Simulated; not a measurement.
# Converging the field response of a Na2S (111) film, part 2 of 3

Which settings does the induced dipole of a Na2S (111) film need, and which can be cut?

Plane-wave DFT, PBE, built-in PAW (the session's first sound run).

So far, equivalent conductor thickness p/(ε₀AE) (Å): step 2 (run, setting first choice) 9.05; step 3 (run, box 27.4 Å) 9.05; step 4 (run, box 27.4 Å (run 2)) 9.05; step 5 (single point, box 27.4 Å) 9.05; step 6 (other k-mesh) 11.0.

## Step 7: Run, box 27.4 Å (run 4)

File input.yaml:

```yaml
crystal:
  lattice:
    - [4.62447835, 0.0, 0.0]
    - [-2.31223917, 4.00491573, 0.0]
    - [0.0, 0.0, 27.4396769013]
  atoms:
    - { symbol: Na, position: [0.66666667, 0.33333333, 0.3279922002] }
    - { symbol: S, position: [0.33333333, 0.66666667, 0.3623937602] }
    - { symbol: Na, position: [0.0, 0.0, 0.3967953201] }
    - { symbol: Na, position: [0.33333333, 0.66666667, 0.46559844] }
    - { symbol: S, position: [0.0, 0.0, 0.5] }
    - { symbol: Na, position: [0.66666667, 0.33333333, 0.53440156] }
    - { symbol: Na, position: [0.0, 0.0, 0.6032046799] }
    - { symbol: S, position: [0.66666667, 0.33333333, 0.6376062398] }
    - { symbol: Na, position: [0.33333333, 0.66666667, 0.6720077998] }
kpoints:
  mp_grid: { grid: [2, 2, 1] }
hamiltonian:
  xc: pbe
scf:
  occupations: { method: fixed }
  convergence: { dr2_threshold: 1.0e-10 }
efield:
  axis: 3
  dipole_correction: true
  ramp_position: 0.97
  ramp_width: 0.06
  amplitude: 0.1
output:
  write_potential: true
  write_density: true
  volumetric_format: npy
```

Started as:

```console
> dft run input.yaml --threads 2 --pin off --max-ram 3072MiB --backend cpu --events-out ev --progress --plain --runs-dir out
```

Numbers of over 12 decimals in the logs are rounded to 6 here.

The log of the run:

```text
[...]
Crystal: 9 atoms, lattice volume = 508.201 Å³
Basis set: ecut = 420 eV, 10009 PW (Γ)
Bands: 45, of which v1, the nominal top of the filled ones, is band 36 counted from 1 (35 counted from 0)
Symmetry: 6 space group operations
k-points: 2 of 4
[...]
Fermi energy:    -1.152702 eV
Dipole field:    D = 0.033994 V/Å  (p = 0.095473 e·Å, saw-weighted, corrected)
Work function:   not extracted (applied field tilts the vacuum); planar V_es + V_field profile in the machine report
[...]
--- Band table (eV) ---
  k-point 0: bands = [... 32 lower, -1.2775, -1.2775, -1.1527, -1.1527, 0.8928, 1.3445, 1.9466, 2.4527, ... 5 higher]
  k-point 1: bands = [... 32 lower, -1.6478, -1.5091, -1.3764, -1.3533, 2.6850, 2.9731, 3.1373, 3.3809, ... 5 higher]
[key lines of the parts left out:]
SCF converged after 13 iterations
Free energy (F): -11633.340809 eV
```

The job ended after 6.2 s (2 threads of Intel Xeon at 2.70GHz, shared host; peak memory 0.55 GiB; 10 s of CPU time).

The dipole corresponds to a conductor 9.328 Å thick, +3.08 % from the first choice, at 0.33 times its CPU time.

## Step 8: Single point, box 27.4 Å (run 2)

Edit input.yaml of step 7 so:

```diff
@@ -16,3 +16,3 @@
 kpoints:
-  mp_grid: { grid: [2, 2, 1] }
+  mp_grid: { grid: [3, 3, 1] }
 hamiltonian:
```

The log of the run:

```text
[...]
Crystal: 9 atoms, lattice volume = 508.201 Å³
Basis set: ecut = 420 eV, 10009 PW (Γ)
Bands: 45, of which v1, the nominal top of the filled ones, is band 36 counted from 1 (35 counted from 0)
Symmetry: 6 space group operations
k-points: 3 of 9 (time reversal used)
[...]
--- Band table (eV) ---
  k-point 0: bands = [... 32 lower, -1.3520, -1.3520, -1.2432, -1.2432, 0.8658, 1.3259, 1.9334, 2.4289, ... 5 higher]
  k-point 1: bands = [... 32 lower, -1.6801, -1.5357, -1.4358, -1.3894, 2.0254, 2.4978, 2.9965, 3.1444, ... 5 higher]
  k-point 2: bands = [... 32 lower, -2.1262, -1.6349, -1.6245, -1.4561, 3.3565, 3.6204, 3.6793, 3.8742, ... 5 higher]
[key lines of the parts left out:]
SCF converged after 13 iterations
Free energy (F): -11633.790752 eV
Fermi energy:    -1.243214 eV
Dipole field:    D = 0.033106 V/Å  (p = 0.092978 e·Å, saw-weighted, corrected)
```

The job ended after 11 s (2 threads; peak memory 0.58 GiB; 19 s of CPU time).

The dipole corresponds to a conductor 9.084 Å thick, +0.38 % from the first choice, at 0.61 times its CPU time.

## Step 9: Single point, box 27.4 Å (run 3)

Edit input.yaml of step 8 so:

```diff
@@ -16,3 +16,3 @@
 kpoints:
-  mp_grid: { grid: [3, 3, 1] }
+  mp_grid: { grid: [12, 12, 1] }
 hamiltonian:
```

The log of the run:

```text
[...]
Crystal: 9 atoms, lattice volume = 508.201 Å³
Basis set: ecut = 420 eV, 10009 PW (Γ)
Bands: 45, of which v1, the nominal top of the filled ones, is band 36 counted from 1 (35 counted from 0)
Symmetry: 6 space group operations
k-points: 19 of 144 (time reversal used)
[...]
k-point 0: bands = [... 32 lower, -1.3685, -1.3685, -1.2611, -1.2611, 0.8602, 1.3215, 1.9299, 2.4240, ... 5 higher]
  k-point 1: bands = [... 32 lower, -1.4528, -1.3859, -1.3550, -1.2741, 0.9896, 1.4333, 2.0214, 2.5030, ... 5 higher]
  k-point 2: bands = [... 32 lower, -1.5657, -1.4326, -1.4205, -1.3098, 1.2746, 1.7207, 2.2753, 2.7144, ... 5 higher]
  k-point 18: bands = [... 32 lower, -2.1415, -1.6516, -1.6390, -1.4708, 3.3520, 3.6152, 3.6730, 3.8645, ... 5 higher]
[key lines of the parts left out:]
SCF converged after 13 iterations
Free energy (F): -11633.839581 eV
Fermi energy:    -1.261138 eV
Dipole field:    D = 0.032981 V/Å  (p = 0.092627 e·Å, saw-weighted, corrected)
```

Run time: 51 s. Hardware: 2 threads; peak memory 0.85 GiB; 98 s of CPU time.

The dipole corresponds to a conductor 9.050 Å thick, +0.00 % from the first choice, at 3.2 times its CPU time.

## Step 10: Run, box 19.4 Å

The cell differs from the one that the last finished run ended in (c 27.440 → 19.440 Å).

input.yaml, the sections that differ from step 9:

```yaml
crystal:
  lattice:
    - [4.62447835, 0.0, 0.0]
    - [-2.31223917, 4.00491573, 0.0]
    - [0.0, 0.0, 19.4396769013]
  atoms:
    - { symbol: Na, position: [0.66666667, 0.33333333, 0.2572059209] }
    - { symbol: S, position: [0.33333333, 0.66666667, 0.3057647367] }
    - { symbol: Na, position: [0.0, 0.0, 0.3543235526] }
    - { symbol: Na, position: [0.33333333, 0.66666667, 0.4514411842] }
    - { symbol: S, position: [0.0, 0.0, 0.5] }
    - { symbol: Na, position: [0.66666667, 0.33333333, 0.5485588158] }
    - { symbol: Na, position: [0.0, 0.0, 0.6456764474] }
    - { symbol: S, position: [0.66666667, 0.33333333, 0.6942352633] }
    - { symbol: Na, position: [0.33333333, 0.66666667, 0.7427940791] }
kpoints:
  mp_grid: { grid: [6, 6, 1] }
# hamiltonian, scf, efield, output: as in step 9
```

The log of the run:

```text
[...]
Crystal: 9 atoms, lattice volume = 360.035 Å³
Basis set: ecut = 420 eV, 7067 PW (Γ)
Bands: 45, of which v1, the nominal top of the filled ones, is band 36 counted from 1 (35 counted from 0)
Symmetry: 6 space group operations
k-points: 7 of 36 (time reversal used)
[...]
k-point 0: bands = [... 32 lower, -0.3861, -0.3861, -0.2783, -0.2783, 1.8272, 2.3853, 2.9804, 3.9789, ... 5 higher]
  k-point 1: bands = [... 32 lower, -0.5831, -0.4501, -0.4378, -0.3270, 2.2566, 2.7599, 3.3873, 4.3348, ... 5 higher]
  k-point 2: bands = [... 32 lower, -0.7129, -0.5701, -0.4679, -0.4240, 3.0198, 3.4845, 3.9854, 4.3410, ... 5 higher]
  k-point 6: bands = [... 32 lower, -1.1587, -0.6689, -0.6568, -0.4878, 4.3365, 4.5884, 4.6578, 4.8577, ... 5 higher]
[key lines of the parts left out:]
SCF converged after 12 iterations
Free energy (F): -11633.839004 eV
Fermi energy:    -0.278274 eV
Dipole field:    D = 0.046431 V/Å  (p = 0.092384 e·Å, saw-weighted, corrected)
```

The job ended after 14 s (2 threads; peak memory 0.53 GiB; 26 s of CPU time).

The dipole corresponds to a conductor 9.026 Å thick, -0.26 % from the first choice, at 0.84 times its CPU time.

## Step 11: Single point, box 23.4 Å

The cell differs from the one that the last finished run ended in (c 19.440 → 23.440 Å).

input.yaml, the sections that differ from step 10:

```yaml
crystal:
  lattice:
    - [4.62447835, 0.0, 0.0]
    - [-2.31223917, 4.00491573, 0.0]
    - [0.0, 0.0, 23.4396769013]
  atoms:
    - { symbol: Na, position: [0.66666667, 0.33333333, 0.2986389287] }
    - { symbol: S, position: [0.33333333, 0.66666667, 0.338911143] }
    - { symbol: Na, position: [0.0, 0.0, 0.3791833572] }
    - { symbol: Na, position: [0.33333333, 0.66666667, 0.4597277857] }
    - { symbol: S, position: [0.0, 0.0, 0.5] }
    - { symbol: Na, position: [0.66666667, 0.33333333, 0.5402722143] }
    - { symbol: Na, position: [0.0, 0.0, 0.6208166428] }
    - { symbol: S, position: [0.66666667, 0.33333333, 0.661088857] }
    - { symbol: Na, position: [0.33333333, 0.66666667, 0.7013610713] }
# kpoints, hamiltonian, scf, efield, output: as in step 10
```

The log of the run:

```text
[...]
Crystal: 9 atoms, lattice volume = 434.118 Å³
Basis set: ecut = 420 eV, 8497 PW (Γ)
Bands: 45, of which v1, the nominal top of the filled ones, is band 36 counted from 1 (35 counted from 0)
Symmetry: 6 space group operations
k-points: 7 of 36 (time reversal used)
[...]
k-point 0: bands = [... 32 lower, -0.9613, -0.9613, -0.8535, -0.8535, 1.2687, 1.7415, 2.4031, 3.0784, ... 5 higher]
  k-point 1: bands = [... 32 lower, -1.1582, -1.0253, -1.0131, -0.9022, 1.6874, 2.1356, 2.7787, 3.3743, ... 5 higher]
  k-point 2: bands = [... 32 lower, -1.2879, -1.1454, -1.0432, -0.9992, 2.4361, 2.9020, 3.4026, 3.7028, ... 5 higher]
  k-point 6: bands = [... 32 lower, -1.7339, -1.2440, -1.2321, -1.0630, 3.7591, 4.0216, 4.0836, 4.2728, ... 5 higher]
[key lines of the parts left out:]
SCF converged after 13 iterations
Free energy (F): -11633.839399 eV
Fermi energy:    -0.853524 eV
Dipole field:    D = 0.038603 V/Å  (p = 0.092612 e·Å, saw-weighted, corrected)
```

Run time: 18 s. Hardware: 2 threads; peak memory 0.6 GiB.

The dipole corresponds to a conductor 9.048 Å thick, -0.01 % from the first choice, at 1.1 times its CPU time.

## Step 12: Single point, box 35.4 Å

The cell differs from the one that the last finished run ended in (c 23.440 → 35.440 Å).

input.yaml, the sections that differ from step 11:

```yaml
crystal:
  lattice:
    - [4.62447835, 0.0, 0.0]
    - [-2.31223917, 4.00491573, 0.0]
    - [0.0, 0.0, 35.4396769013]
  atoms:
    - { symbol: Na, position: [0.66666667, 0.33333333, 0.3668205] }
    - { symbol: S, position: [0.33333333, 0.66666667, 0.3934564] }
    - { symbol: Na, position: [0.0, 0.0, 0.4200923] }
    - { symbol: Na, position: [0.33333333, 0.66666667, 0.4733641] }
    - { symbol: S, position: [0.0, 0.0, 0.5] }
    - { symbol: Na, position: [0.66666667, 0.33333333, 0.5266359] }
    - { symbol: Na, position: [0.0, 0.0, 0.5799077] }
    - { symbol: S, position: [0.66666667, 0.33333333, 0.6065436] }
    - { symbol: Na, position: [0.33333333, 0.66666667, 0.6331795] }
# kpoints, hamiltonian, scf, efield, output: as in step 11
```

The log of the run:

```text
[...]
Crystal: 9 atoms, lattice volume = 656.366 Å³
Basis set: ecut = 420 eV, 12881 PW (Γ)
Bands: 45, of which v1, the nominal top of the filled ones, is band 36 counted from 1 (35 counted from 0)
Symmetry: 6 space group operations
k-points: 7 of 36 (time reversal used)
[...]
k-point 0: bands = [... 32 lower, -1.9075, -1.9075, -1.7996, -1.7996, 0.3220, 0.7804, 1.2610, 1.6549, ... 5 higher]
  k-point 1: bands = [... 32 lower, -2.1043, -1.9715, -1.9593, -1.8483, 0.7357, 1.1809, 1.5578, 1.9929, ... 5 higher]
  k-point 2: bands = [... 32 lower, -2.2340, -2.0915, -1.9893, -1.9453, 1.4826, 1.9586, 2.3448, 2.4683, ... 5 higher]
  k-point 6: bands = [... 32 lower, -2.6800, -2.1900, -2.1783, -2.0091, 2.8130, 3.0763, 3.1365, 3.3253, ... 5 higher]
[key lines of the parts left out:]
SCF converged after 13 iterations
Free energy (F): -11633.839267 eV
Fermi energy:    -1.799610 eV
Dipole field:    D = 0.025534 V/Å  (p = 0.092620 e·Å, saw-weighted, corrected)
```

The job ended after 23 s (2 threads; peak memory 0.78 GiB; 44 s of CPU time).

The dipole corresponds to a conductor 9.049 Å thick, -0.00 % from the first choice, at 1.4 times its CPU time.

## Step 13: Run, box 27.4 Å (run 5)

input.yaml, the sections that differ from step 12:

```yaml
crystal:
  lattice:
    - [4.62447835, 0.0, 0.0]
    - [-2.31223917, 4.00491573, 0.0]
    - [0.0, 0.0, 27.4396769013]
  atoms:
    - { symbol: Na, position: [0.66666667, 0.33333333, 0.3279922002] }
    - { symbol: S, position: [0.33333333, 0.66666667, 0.3623937602] }
    - { symbol: Na, position: [0.0, 0.0, 0.3967953201] }
    - { symbol: Na, position: [0.33333333, 0.66666667, 0.46559844] }
    - { symbol: S, position: [0.0, 0.0, 0.5] }
    - { symbol: Na, position: [0.66666667, 0.33333333, 0.53440156] }
    - { symbol: Na, position: [0.0, 0.0, 0.6032046799] }
    - { symbol: S, position: [0.66666667, 0.33333333, 0.6376062398] }
    - { symbol: Na, position: [0.33333333, 0.66666667, 0.6720077998] }
efield:
  axis: 3
  dipole_correction: true
  ramp_position: 0.97
  ramp_width: 0.06
  amplitude: 0.005
# kpoints, hamiltonian, scf, output: as in step 12
```

The log of the run:

```text
[...]
Crystal: 9 atoms, lattice volume = 508.201 Å³
Basis set: ecut = 420 eV, 10009 PW (Γ)
Bands: 45, of which v1, the nominal top of the filled ones, is band 36 counted from 1 (35 counted from 0)
Symmetry: 6 space group operations
k-points: 7 of 36 (time reversal used)
[...]
k-point 0: bands = [... 32 lower, -1.3748, -1.3748, -1.3219, -1.3219, 0.9495, 1.2721, 2.0881, 2.5907, ... 5 higher]
  k-point 1: bands = [... 32 lower, -1.5064, -1.4388, -1.4345, -1.3571, 1.4437, 1.5855, 2.4481, 2.8715, ... 5 higher]
  k-point 2: bands = [... 32 lower, -1.6543, -1.5590, -1.4709, -1.4433, 2.2442, 2.2958, 3.0101, 3.3374, ... 5 higher]
  k-point 6: bands = [... 32 lower, -2.1958, -1.6409, -1.5661, -1.5570, 3.4953, 3.5084, 3.8386, 3.9028, ... 5 higher]
[key lines of the parts left out:]
SCF converged after 13 iterations
Free energy (F): -11633.834757 eV
Fermi energy:    -1.321861 eV
Dipole field:    D = 0.001648 V/Å  (p = 0.004629 e·Å, saw-weighted, corrected)
```

Wall time 19 s (2 threads); peak memory 0.67 GiB.

The dipole corresponds to a conductor 9.045 Å thick, -0.05 % from the first choice, at 1.1 times its CPU time.

## Step 14: Run, box 27.4 Å (run 6)

Edit input.yaml of step 13 so:

```diff
@@ -27,3 +27,3 @@
   ramp_width: 0.06
-  amplitude: 0.005
+  amplitude: 0.03
 output:
```

The log of the run:

```text
[...]
Crystal: 9 atoms, lattice volume = 508.201 Å³
Basis set: ecut = 420 eV, 10009 PW (Γ)
Bands: 45, of which v1, the nominal top of the filled ones, is band 36 counted from 1 (35 counted from 0)
Symmetry: 6 space group operations
k-points: 7 of 36 (time reversal used)
[...]
k-point 0: bands = [... 32 lower, -1.3719, -1.3719, -1.3143, -1.3143, 0.9405, 1.2778, 2.0734, 2.5430, ... 5 higher]
  k-point 1: bands = [... 32 lower, -1.5136, -1.4371, -1.4332, -1.3520, 1.4186, 1.6078, 2.4328, 2.8337, ... 5 higher]
  k-point 2: bands = [... 32 lower, -1.6596, -1.5578, -1.4690, -1.4397, 2.1948, 2.3432, 3.0086, 3.3220, ... 5 higher]
  k-point 6: bands = [... 32 lower, -2.1827, -1.6407, -1.5887, -1.5343, 3.4608, 3.5397, 3.8058, 3.9345, ... 5 higher]
[key lines of the parts left out:]
SCF converged after 13 iterations
Free energy (F): -11633.835162 eV
Fermi energy:    -1.314307 eV
Dipole field:    D = 0.009890 V/Å  (p = 0.027777 e·Å, saw-weighted, corrected)
```

The job ended after 17 s (2 threads; peak memory 0.66 GiB).

The dipole corresponds to a conductor 9.046 Å thick, -0.03 % from the first choice, at 1.1 times its CPU time.

## Step 15: Run, box 27.4 Å (run 7)

Edit input.yaml of step 14 so:

```diff
@@ -27,3 +27,3 @@
   ramp_width: 0.06
-  amplitude: 0.03
+  amplitude: 0.3
 output:
```

The log of the run:

```text
[...]
Crystal: 9 atoms, lattice volume = 508.201 Å³
Basis set: ecut = 420 eV, 10009 PW (Γ)
Bands: 45, of which v1, the nominal top of the filled ones, is band 36 counted from 1 (35 counted from 0)
Symmetry: 6 space group operations
k-points: 7 of 36 (time reversal used)
[...]
k-point 0: bands = [... 32 lower, -1.3821, -1.3821, -1.0744, -1.0744, 0.3771, 1.0242, 1.5470, 2.1339, ... 5 higher]
  k-point 1: bands = [... 32 lower, -1.5431, -1.4441, -1.3348, -1.1327, 0.6789, 1.3875, 2.0198, 2.4968, ... 5 higher]
  k-point 2: bands = [... 32 lower, -1.7393, -1.5609, -1.3377, -1.2430, 1.4141, 2.1641, 2.8870, 2.9182, ... 5 higher]
  k-point 6: bands = [... 32 lower, -2.0175, -1.8054, -1.6201, -1.2921, 2.9520, 3.2263, 3.5477, 3.6489, ... 5 higher]
[key lines of the parts left out:]
SCF converged after 13 iterations
Free energy (F): -11633.876484 eV
Fermi energy:    -1.074423 eV
Dipole field:    D = 0.099266 V/Å  (p = 0.278789 e·Å, saw-weighted, corrected)
```

Run time: 17 s. Hardware: 2 threads; peak memory 0.66 GiB.

The dipole corresponds to a conductor 9.079 Å thick, +0.33 % from the first choice, at 1.0 times its CPU time.

## Step 16: Run, box 27.4 Å (run 8)

Edit input.yaml of step 15 so:

```diff
@@ -21,3 +21,3 @@
   occupations: { method: fixed }
-  convergence: { dr2_threshold: 1.0e-10 }
+  convergence: { dr2_threshold: 0.0001 }
 efield:
@@ -27,3 +27,3 @@
   ramp_width: 0.06
-  amplitude: 0.3
+  amplitude: 0.1
 output:
```

The log of the run:

```text
[...]
Crystal: 9 atoms, lattice volume = 508.201 Å³
Basis set: ecut = 420 eV, 10009 PW (Γ)
Bands: 45, of which v1, the nominal top of the filled ones, is band 36 counted from 1 (35 counted from 0)
Symmetry: 6 space group operations
k-points: 7 of 36 (time reversal used)
[...]
k-point 0: bands = [... 32 lower, -1.3689, -1.3689, -1.2610, -1.2610, 0.8596, 1.3216, 1.9291, 2.4228, ... 5 higher]
  k-point 1: bands = [... 32 lower, -1.5663, -1.4330, -1.4207, -1.3097, 1.2742, 1.7210, 2.2743, 2.7131, ... 5 higher]
  k-point 2: bands = [... 32 lower, -1.6958, -1.5531, -1.4507, -1.4067, 2.0212, 2.4963, 2.9855, 3.1405, ... 5 higher]
  k-point 6: bands = [... 32 lower, -2.1415, -1.6521, -1.6395, -1.4706, 3.3512, 3.6144, 3.6724, 3.8631, ... 5 higher]
[key lines of the parts left out:]
SCF converged after 8 iterations
Free energy (F): -11633.839375 eV
Fermi energy:    -1.261020 eV
Dipole field:    D = 0.033122 V/Å  (p = 0.093023 e·Å, saw-weighted, corrected)
```

The job ended after 14 s (2 threads; peak memory 0.66 GiB).

The dipole corresponds to a conductor 9.089 Å thick, +0.43 % from the first choice, at 0.89 times its CPU time.

## Step 17: Run, box 27.4 Å (run 9)

Edit input.yaml of step 16 so:

```diff
@@ -21,3 +21,3 @@
   occupations: { method: fixed }
-  convergence: { dr2_threshold: 0.0001 }
+  convergence: { dr2_threshold: 1.0e-06 }
 efield:
```

The log of the run:

```text
[...]
Crystal: 9 atoms, lattice volume = 508.201 Å³
Basis set: ecut = 420 eV, 10009 PW (Γ)
Bands: 45, of which v1, the nominal top of the filled ones, is band 36 counted from 1 (35 counted from 0)
Symmetry: 6 space group operations
k-points: 7 of 36 (time reversal used)
[...]
k-point 0: bands = [... 32 lower, -1.3680, -1.3680, -1.2609, -1.2609, 0.8603, 1.3216, 1.9298, 2.4238, ... 5 higher]
  k-point 1: bands = [... 32 lower, -1.5654, -1.4322, -1.4202, -1.3095, 1.2747, 1.7208, 2.2751, 2.7143, ... 5 higher]
  k-point 2: bands = [... 32 lower, -1.6951, -1.5523, -1.4502, -1.4064, 2.0217, 2.4958, 2.9869, 3.1415, ... 5 higher]
  k-point 6: bands = [... 32 lower, -2.1412, -1.6513, -1.6386, -1.4705, 3.3520, 3.6151, 3.6731, 3.8645, ... 5 higher]
[key lines of the parts left out:]
SCF converged after 9 iterations
Free energy (F): -11633.839375 eV
Fermi energy:    -1.260872 eV
Dipole field:    D = 0.032967 V/Å  (p = 0.092588 e·Å, saw-weighted, corrected)
```

Elapsed: 14 s, on 2 threads; peak memory 0.66 GiB.

The dipole corresponds to a conductor 9.046 Å thick, -0.04 % from the first choice, at 0.87 times its CPU time.

(Part 2 of 3 ends here.)

[Logs are printed without paths, hosts, clocks, repeated set-up lines and the standing remarks that a program may print on its own settings, such as how far it seeks lower states.]

[Hosts, paths, dates, database ids (printed as entryN), source tags and the programs' standing remarks are cut or masked in the printed files.]

[Maps of the electrostatic potential energy from the program leave out the sawtooth potential of an applied field or a dipole correction, so their vacuum need not be flat; planar profiles and work functions include it.]
